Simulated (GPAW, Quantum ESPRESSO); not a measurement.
# Core-hole calculation of the Ti K edge in Ti (Titanium, Im-3m)

Do two independent programs agree on the Ti K edge of Ti (Titanium, Im-3m)? The same cell and functional are run with XSpectra and with GPAW.

Main program and level: Quantum ESPRESSO 7.5; core-hole supercells, plane-wave PAW LDA (first program; GPAW 26.7.0 follows as the second).

This is not the structure that Ti takes at ambient pressure and room temperature (hexagonal, No. 194); it is a model or a phase of other conditions.

### Step 1. Starting point

Symmetry: Im-3m, No. 229, cubic system. The conventional cell has a = 3.282 Å, b = 3.282 Å, c = 3.282 Å, α = 90.00°, β = 90.00°, γ = 90.00°. Nearest to Ti lie 8 Ti at 2.84 Å.

### Step 2. Ground state of the crystal (Quantum ESPRESSO)

The ground state comes first: it tells whether the system has a gap, which decides how the excited electron is treated.

The input, scf.in:

```
&control
   calculation='scf', prefix='x', pseudo_dir='../pp', outdir='tmp', tprnfor=.true.
/
&system
   ibrav=0, nat=1, ntyp=1, nbnd=6
   ecutwfc=40, ecutrho=310
   occupations='smearing', smearing='mv', degauss=0.015
/
&electrons
   conv_thr=1.0e-08, electron_maxstep=120
   mixing_beta=0.5
/
ATOMIC_SPECIES
Ti3 1.0 Ti.lda-nx-kjpaw.UPF
CELL_PARAMETERS angstrom
  -1.64100000 1.64100000 1.64100000
  1.64100000 -1.64100000 1.64100000
  1.64100000 1.64100000 -1.64100000
ATOMIC_POSITIONS crystal
Ti3  0.00000000 0.00000000 0.00000000
K_POINTS automatic
11 11 11 0 0 0
```

The input, Ti.lda-nx-kjpaw.ld1.in:

```
&input
   title='Ti', zed=22., rel=1, iswitch=3, dft='PZ',
   config='[Ar] 4s2 4p0 3d2'
/
&inputp
   file_pseudopw='Ti.lda-nx-kjpaw.UPF', author='',
   lpaw=.true.,
   pseudotype=3,
   lloc=-1,
   rcloc=2.55,
   which_augfun='PSQ',
   rmatch_augfun_nc=.true.,
   nlcc=.true.,
   new_core_ps=.true.,
   rcore=1.3,
   tm=.true.,
   lgipaw_reconstruction=.true., use_paw_as_gipaw=.true.
/
6
4S  1  0  2.00  0.00  2.00  2.75  0.0
4S  1  0  0.00  3.00  2.00  2.75  0.0
4P  2  1  0.00  0.00  2.00  2.75  0.0
4P  2  1  0.00  3.00  2.00  2.75  0.0
3D  3  2  2.00  0.00  1.20  2.30  0.0
3D  3  2  0.00  0.30  1.20  2.30  0.0
```

Run with:

```sh
> OMP_NUM_THREADS=1 mpirun --oversubscribe --bind-to none -np 4 pw.x -nk 4 -in scf.in > scf.out
```

What it wrote:

```text
     [... banner and references ...]
using ibrav=0 with symmetry is DISCOURAGED, use correct ibrav instead

     G-vector sticks info
     --------------------

     Using Slab Decomposition

     bravais-lattice index     =            0
     lattice parameter (alat)  =       5.3712  a.u.
     unit-cell volume          =     119.2840 (a.u.)^3
     number of atoms/cell      =            1
     number of atomic types    =            1
     number of electrons       =         4.00
     number of Kohn-Sham states=            6
     kinetic-energy cutoff     =      40.0000  Ry
     charge density cutoff     =     310.0000  Ry
     scf convergence threshold =      1.0E-08
     mixing beta               =       0.5000
     number of iterations used =            8  plain     mixing
     Exchange-correlation= SLA  PZ   NOGX NOGC
                           (   1   1   0   0   0   0   0)

     celldm(1)=   5.371160  celldm(2)=   0.000000  celldm(3)=   0.000000
     celldm(4)=   0.000000  celldm(5)=   0.000000  celldm(6)=   0.000000

     crystal axes: (cart. coord. in units of alat)
               a(1) = (  -0.577350   0.577350   0.577350 )
               a(2) = (   0.577350  -0.577350   0.577350 )
               a(3) = (   0.577350   0.577350  -0.577350 )

     reciprocal axes: (cart. coord. in units 2 pi/alat)
               b(1) = ( -0.000000  0.866025  0.866025 )
               b(2) = (  0.866025 -0.000000  0.866025 )
               b(3) = (  0.866025  0.866025  0.000000 )

     PseudoPot. #1 for Ti:     Pseudo is Projector augmented-wave + core cor, Zval =  4.0

     atomic species   valence    mass     pseudopotential
     Ti3               4.00     1.00000     Ti( 1.00)

     48 Sym. Ops., with inversion, found

   Cartesian axes

     site n.     atom                  positions (alat units)
         1        Ti3    tau(   1) = (   0.0000000   0.0000000   0.0000000  )

     number of k points=    56  Marzari-Vanderbilt smearing, width (Ry)=  0.0150
                       cart. coord. in units 2pi/alat
        k(    1) = (   0.0000000   0.0000000   0.0000000), wk =   0.0015026
        k(    2) = (   0.0787296   0.0787296   0.0000000), wk =   0.0180316
        k(    3) = (   0.1574592   0.1574592   0.0000000), wk =   0.0180316
        k(    4) = (   0.2361887   0.2361887   0.0000000), wk =   0.0180316
        k(    5) = (   0.3149183   0.3149183   0.0000000), wk =   0.0180316
[...]
k(   54) = (  -0.0000000  -0.0787296   0.7085662), wk =   0.0360631
        k(   55) = (  -0.7872958  -0.0787296  -0.0787296), wk =   0.0120210
        k(   56) = (  -0.0000000  -0.0000000   0.7872958), wk =   0.0090158

     Dense  grid:    11033 G-vectors     FFT dimensions: (  32,  32,  32)

     Smooth grid:     4093 G-vectors     FFT dimensions: (  24,  24,  24)

     Initial potential from superposition of free atoms

     starting charge       3.9988, renormalised to       4.0000
     Starting wfcs are    9 randomized atomic wfcs
     Checking if some PAW data can be deallocated...

     per-process dynamical memory:    15.2 Mb

     Self-consistent Calculation

     iteration #  1     ecut=    40.00 Ry     beta= 0.50
     Davidson diagonalization with overlap
     ethr =  1.00E-02,  avg # of iterations =  1.9

     Threshold (ethr) on eigenvalues was too large:
     Diagonalizing with lowered threshold

     Davidson diagonalization with overlap
     ethr =  2.63E-04,  avg # of iterations =  3.8

     total energy              =     -83.85874350 Ry
     estimated scf accuracy    <       0.02356095 Ry

     iteration #  2     ecut=    40.00 Ry     beta= 0.50
     Davidson diagonalization with overlap
     ethr =  5.89E-04,  avg # of iterations =  1.7

     total energy              =     -83.86394098 Ry
     estimated scf accuracy    <       0.00010304 Ry

     iteration #  3     ecut=    40.00 Ry     beta= 0.50
[...]
total energy              =     -83.86431911 Ry
     estimated scf accuracy    <       0.00000003 Ry

     iteration #  8     ecut=    40.00 Ry     beta= 0.50
     Davidson diagonalization with overlap
     ethr =  3.01E-10,  avg # of iterations =  1.0

     total energy              =     -83.86431910 Ry
     estimated scf accuracy    <       0.00000002 Ry

     iteration #  9     ecut=    40.00 Ry     beta= 0.50
     Davidson diagonalization with overlap
     ethr =  3.01E-10,  avg # of iterations =  1.4

     End of self-consistent calculation

          k = 0.0000 0.0000 0.0000 (   531 PWs)   bands (ev):

     1.5347   8.3665   8.3665   8.3665  10.1154  10.1154

          k = 0.0787 0.0787 0.0000 (   525 PWs)   bands (ev):

     1.8077   8.2432   8.3284   8.5703   9.9818  10.1244

          k = 0.1575 0.1575 0.0000 (   517 PWs)   bands (ev):

     2.5772   7.9280   8.1222   9.1495   9.8089  10.1616

          k = 0.2362 0.2362 0.0000 (   509 PWs)   bands (ev):

     3.6569   7.5448   7.7916   9.8626   9.9980  10.2411

          k = 0.3149 0.3149 0.0000 (   511 PWs)   bands (ev):

     4.6001   7.2175   7.8354  10.0229  10.3485  10.9068

[...]
k =-0.0000-0.0000 0.1575 (   515 PWs)   bands (ev):

[...]
k = 0.0000-0.0787 0.2362 (   511 PWs)   bands (ev):

[...]
k =-0.0000-0.1575 0.3149 (   515 PWs)   bands (ev):

[...]
k = 0.0787-0.0787 0.3149 (   511 PWs)   bands (ev):

[...]
k =-0.0000-0.2362 0.3936 (   511 PWs)   bands (ev):

[...]
k = 0.0787-0.1575 0.3936 (   512 PWs)   bands (ev):

[...]
k =-0.0000-0.3149 0.4724 (   514 PWs)   bands (ev):

[...]
k = 0.0787-0.2362 0.4724 (   512 PWs)   bands (ev):

[...]
k = 0.1575-0.1575 0.4724 (   509 PWs)   bands (ev):

[...]
k =-0.7873-0.3149-0.3149 (   510 PWs)   bands (ev):

[...]
k =-0.7086-0.2362-0.3149 (   506 PWs)   bands (ev):

[...]
k =-0.6298-0.2362-0.2362 (   499 PWs)   bands (ev):

[...]
k = 0.3936 0.3936 0.3149 (   510 PWs)   bands (ev):

[...]
k = 0.0000 0.0000 0.3149 (   510 PWs)   bands (ev):

[...]
k = 0.4724 0.3936 0.3936 (   514 PWs)   bands (ev):

[...]
k =-0.0000-0.0787 0.3936 (   512 PWs)   bands (ev):

[...]
k = 0.0787-0.0787 0.4724 (   510 PWs)   bands (ev):

[...]
k = 0.0787-0.1575 0.5511 (   506 PWs)   bands (ev):

[...]
k =-0.7873-0.2362-0.2362 (   506 PWs)   bands (ev):

[...]
k =-0.7086-0.1575-0.2362 (   510 PWs)   bands (ev):

[...]
k = 0.0787-0.0787 0.6298 (   505 PWs)   bands (ev):

[...]
k =-0.7873-0.1575-0.1575 (   506 PWs)   bands (ev):

[...]
k =-0.0000-0.0000 0.6298 (   510 PWs)   bands (ev):

[...]
k =-0.0000-0.0787 0.7086 (   494 PWs)   bands (ev):

     5.6635   5.7280  10.0785  10.2175  11.2273  14.1960

          k =-0.7873-0.0787-0.0787 (   490 PWs)   bands (ev):

     5.5750   5.5750  10.1637  11.0508  11.0508  15.6925

          k =-0.0000-0.0000 0.7873 (   490 PWs)   bands (ev):

     5.4277   5.4395  11.0208  11.0208  11.2119  15.1356

     the Fermi energy is     7.4073 ev

!    total energy              =     -83.86431910 Ry
     total all-electron energy =     -1703.983688 Ry
     estimated scf accuracy    <          3.3E-09 Ry
     smearing contrib. (-TS)   =      -0.00001973 Ry
     internal energy E=F+TS    =     -83.86429937 Ry

     The total energy is F=E-TS. E is the sum of the following terms:
     one-electron contribution =       5.81569657 Ry
     hartree contribution      =       0.34598630 Ry
     xc contribution           =     -20.06331257 Ry
     ewald contribution        =      -9.38841880 Ry
     one-center paw contrib.   =     -60.57425088 Ry

     convergence has been achieved in   9 iterations

     Forces acting on atoms (cartesian axes, Ry/au):

     atom    1 type  1   force =     0.00000000    0.00000000    0.00000000

     Total force =     0.000000     Total SCF correction =     0.000000

     XML data file, charge density, pseudopotentials, collected wavefunctions

=------------------------------------------------------------------------------=
   JOB DONE.
=------------------------------------------------------------------------------=
```

Wall time 1.8 s (4 MPI ranks of Arm Neoverse V2, shared host); peak memory 0.05 GiB; 7 s of CPU time.

Absorbing atoms carry a label of their own (element plus a letter or digit), as the spectrum program needs them as separate species.

The mesh shows no gap, so the system is treated as a metal and the core electron is put at the Fermi level (neutral cell).

### Step 3. Spectrum without a core hole, Ti atom 1 (Quantum ESPRESSO)

This cheap baseline ignores the attraction of the hole: it shows the absorber's empty states as they are in the ground state.

The absorber has 8 Ti at 2.84 Å and 6 Ti at 3.28 Å (cube and octahedron, as in bcc, site symmetry m-3m).

The input, xspectra.in:

```
&input_xspectra
   calculation='xanes_dipole', edge='K'
   prefix='x', outdir='tmp', xiabs=1, xe0=7.4073
   xonly_plot=.false., x_save_file='xanes.sav'
   xniter=3000, xcheck_conv=20, xerror=0.005
   xcoordcrys=.false., xepsilon(1)=1, xepsilon(2)=0, xepsilon(3)=0
/
&plot
   xnepoint=413, xemin=-10, xemax=45, terminator=.true., cut_occ_states=.true.
   xgamma=0.4
/
&pseudos
   filecore='../Ti.wfc'
/
&cut_occ
   cut_desmooth=0.1, cut_stepl=0.05, cut_stepu=0.05, cut_ierror=1e-5
/
10 10 10 0 0 0
```

Run with:

```sh
> OMP_NUM_THREADS=1 mpirun --oversubscribe --bind-to none -np 4 xspectra.x -nk 4 -in xspectra.in > xspectra.out
```

What it wrote:

```text
     [... banner and references ...]
Reading input_file

     calculation: xanes_dipole

     xepsilon  [cartesian coordinates]:   1.000000   0.000000   0.000000

     xonly_plot: FALSE
        => complete calculation: Lanczos + spectrum plot

     filecore (core-wavefunction file): ../Ti.wfc

     main plot parameters:
        cut_occ_states: TRUE
        gamma_mode:  constant
        -> using xgamma [eV]:  0.40
        xemin [eV]: -10.00
        xemax [eV]:  45.00
        xnepoint:  413
        xe0 [eV]:   7.407300 (energy zero read in input file)

[...]
Results of STEP 1 successfully written in x_save_file
     x_save_file name:
     ->  xanes.sav
     x_save_file version:  2

     ... End STEP 1 ...

     ... Begin STEP 2 ...

     The spectrum is calculated using the following parameters:
        xe0 [eV]:    7.4073
        the occupied states are elimintate from the spectrum
        xemin [eV]: -10.00
        xemax [eV]:  45.00
        xnepoint:  413
        constant broadening parameter [eV]:    0.400
        Core level energy [eV]:  -4966.
         (from electron binding energy of neutral atoms in X-ray data booklet)

     Cross-section successfully written in xanes.dat

     ... End STEP 2 ...

                                END JOB XSpectra
```

Wall time 10 s (4 MPI ranks); peak memory 0.1 GiB.

The Ti K spectrum, Ti atom 1, no core hole (energy from the energy zero of the input (xe0, at the border of filled and empty states); intensity scaled to a mean of 1 over the first 20 eV; the points at xe0, where the cut of filled states can leave a spike, are interpolated):

| E (eV) | intensity |
| --- | --- |
| -2.00 | 0.06 |
| -1.25 | 0.10 |
| -0.50 | 0.28 |
| 0.25 | 0.89 |
| 1.00 | 0.50 |
| 1.75 | 0.31 |
| 2.50 | 0.30 |
| 3.25 | 0.38 |
| 4.00 | 0.42 |
| 4.75 | 0.53 |
| 5.50 | 0.57 |
| 6.25 | 0.62 |
| 7.00 | 0.55 |
| 7.75 | 0.55 |
| 8.50 | 0.75 |
| 9.25 | 1.11 |
| 10.00 | 1.18 |
| 10.75 | 1.38 |
| 11.50 | 1.43 |
| 12.25 | 1.31 |
| 13.00 | 1.68 |
| 13.75 | 1.51 |
| 14.50 | 1.19 |
| 15.25 | 1.97 |
| 16.00 | 1.86 |
| 16.75 | 1.90 |
| 17.50 | 1.16 |
| 18.25 | 1.19 |
| 19.00 | 0.90 |
| 19.75 | 0.91 |
| 20.50 | 1.01 |
| 21.25 | 1.02 |
| 22.00 | 1.48 |
| 22.75 | 1.27 |
| 23.50 | 1.51 |
| 24.25 | 1.35 |
| 25.00 | 1.17 |
| 25.75 | 1.03 |
| 26.50 | 1.04 |
| 27.25 | 0.89 |
| 28.00 | 1.25 |
| 28.75 | 1.60 |
| 29.50 | 1.23 |
| 30.25 | 1.19 |
| 31.00 | 1.47 |
| 31.75 | 1.58 |

Main maxima below 30 eV (height): 0.3 eV (0.91), 6.7 eV (0.64), 13.0 eV (1.69), 15.5 eV (2.22), 16.7 eV (1.95), 22.2 eV (1.51), 23.6 eV (1.53) and 29.0 eV (1.72). A K edge sees empty p states, which here mix into the lowest empty bands, so that weight starts at the zero.

### Step 4. Another broadening

The final state's lifetime shortens with energy, so measured features broaden above the edge; the saved Lanczos coefficients are redrawn with a width that grows.

The input, xspectra_plot.in:

```
&input_xspectra
   calculation='xanes_dipole', edge='K'
   prefix='x', outdir='tmp', xiabs=1, xe0=7.4073
   xonly_plot=.true., x_save_file='xanes.sav'
   xniter=3000, xcheck_conv=20, xerror=0.005
   xcoordcrys=.false., xepsilon(1)=1, xepsilon(2)=0, xepsilon(3)=0
/
&plot
   xnepoint=413, xemin=-10, xemax=45, terminator=.true., cut_occ_states=.true.
   gamma_mode='variable', gamma_energy(1)=4, gamma_energy(2)=25, gamma_value(1)=0.47, gamma_value(2)=4
/
&pseudos
   filecore='../Ti.wfc'
/
&cut_occ
   cut_desmooth=0.1, cut_stepl=0.05, cut_stepu=0.05, cut_ierror=1e-5
/
10 10 10 0 0 0
```

Run with:

```sh
> OMP_NUM_THREADS=1 xspectra.x -in xspectra_plot.in > xspectra_plot.out
```

What it wrote:

```text
     [... banner and references ...]
Reading input_file
     -------------------------------------------------------------------------

     calculation: xanes_dipole

     xonly_plot: TRUE
        => only the spectrum plot

     main plot parameters:
        cut_occ_states: TRUE
        gamma_mode:  variable
        -> first, constant up to point ( 4.00, 0.47) [eV]
        -> then, linear up to point (25.00, 4.00) [eV]
        -> finally, constant up to xemax
        xemin [eV]: -10.00
        xemax [eV]:  45.00
        xnepoint:  413
[...]
xemin [eV]: -10.00
        xemax [eV]:  45.00
        xnepoint:  413
        energy-dependent broadening parameter:
         -> first, constant up to point ( 4.00, 0.47) [eV]
         -> then, linear up to point (25.00, 4.00) [eV]
         -> finally, constant up to xemax
        Core level energy [eV]:  -4966.
         (from electron binding energy of neutral atoms in X-ray data booklet)

     Cross-section successfully written in xanes.dat

     -------------------------------------------------------------------------
                                END JOB XSpectra
     -------------------------------------------------------------------------
[key lines of the parts left out:]
Fermi level [eV]:   7.7651
```

The job ended after 6.2 s (1 MPI rank; peak memory 0.1 GiB).

With a Lorentzian half width 0.47 eV up to 4 eV, rising linearly to 4 eV at 25 eV, the maxima are 0.3 eV (0.90) and 15.2 eV (1.47).

### Step 5. Supercell without a hole, the energy reference (Quantum ESPRESSO)

The photon energy needs a difference of total energies, so the cell and mesh of the coming hole run are first run without a hole.

The input, scf.in:

```
&control
   calculation='scf', prefix='x', pseudo_dir='../pp', outdir='tmp', tprnfor=.true.
/
&system
   ibrav=0, nat=8, ntyp=1, nbnd=20
   ecutwfc=40, ecutrho=310
   occupations='smearing', smearing='mv', degauss=0.015
/
&electrons
   conv_thr=8.0e-08, electron_maxstep=120
   mixing_beta=0.5
/
ATOMIC_SPECIES
Ti 1.0 Ti.lda-nx-kjpaw.UPF
CELL_PARAMETERS angstrom
  -3.28200000 3.28200000 3.28200000
  3.28200000 -3.28200000 3.28200000
  3.28200000 3.28200000 -3.28200000
ATOMIC_POSITIONS crystal
Ti   0.00000000 0.00000000 0.00000000
Ti   0.00000000 0.00000000 0.50000000
Ti   0.00000000 0.50000000 0.00000000
Ti   0.50000000 0.00000000 0.00000000
Ti   0.00000000 0.50000000 0.50000000
Ti   0.50000000 0.00000000 0.50000000
Ti   0.50000000 0.50000000 0.00000000
Ti   0.50000000 0.50000000 0.50000000
K_POINTS automatic
6 6 6 0 0 0
```

Run with:

```sh
> OMP_NUM_THREADS=1 mpirun --oversubscribe --bind-to none -np 4 pw.x -nk 4 -in scf.in > scf.out
```

What it wrote:

```text
     [... banner and references ...]
[banner, memory and clock lines left out]
Found identity + ( -0.0000 -0.0000 -0.5000) symmetry
     This is a supercell, fractional translations are disabled
     using ibrav=0 with symmetry is DISCOURAGED, use correct ibrav instead

     G-vector sticks info

     bravais-lattice index     =            0
     lattice parameter (alat)  =      10.7423  a.u.
     unit-cell volume          =     954.2723 (a.u.)^3
[...]
atom    1 type  1   force =     0.00000000    0.00000000    0.00000000
     atom    2 type  1   force =     0.00000000    0.00000000   -0.00000000
     atom    3 type  1   force =     0.00000000    0.00000000    0.00000000
[...]
atom    7 type  1   force =    -0.00000000   -0.00000000    0.00000000
     atom    8 type  1   force =     0.00000000    0.00000000    0.00000000

     Total force =     0.000000     Total SCF correction =     0.000000

     XML data file, charge density, pseudopotentials, collected wavefunctions
[key lines of the parts left out:]
!    total energy              =    -670.91412471 Ry
the Fermi energy is     7.4152 ev
convergence has been achieved in  45 iterations
```

Run time: 46 s. Hardware: 4 MPI ranks; peak memory 0.16 GiB.

Reference energy: -185471.027 eV with the cores included.

[end of part 1 of 4]

[Banner, clock and machine lines of the logs are left out without a mark of their own.]

[Logs are printed without paths, hosts, clocks, repeated set-up lines and the standing remarks that a program may print on its own settings, such as how far it seeks lower states.]

[Hosts, paths, dates, database ids (printed as entryN), source tags and the programs' standing remarks are cut or masked in the printed files.]

[Lists of maxima count a maximum above −3 eV only where it reaches 4 % of the highest in the window and stands out from its surroundings by 2 % of it (1.5 % where it reaches 55 %); shoulders and weaker maxima are passed over, and of the rest the first, up to two pre-edge ones and the few strongest are named.]
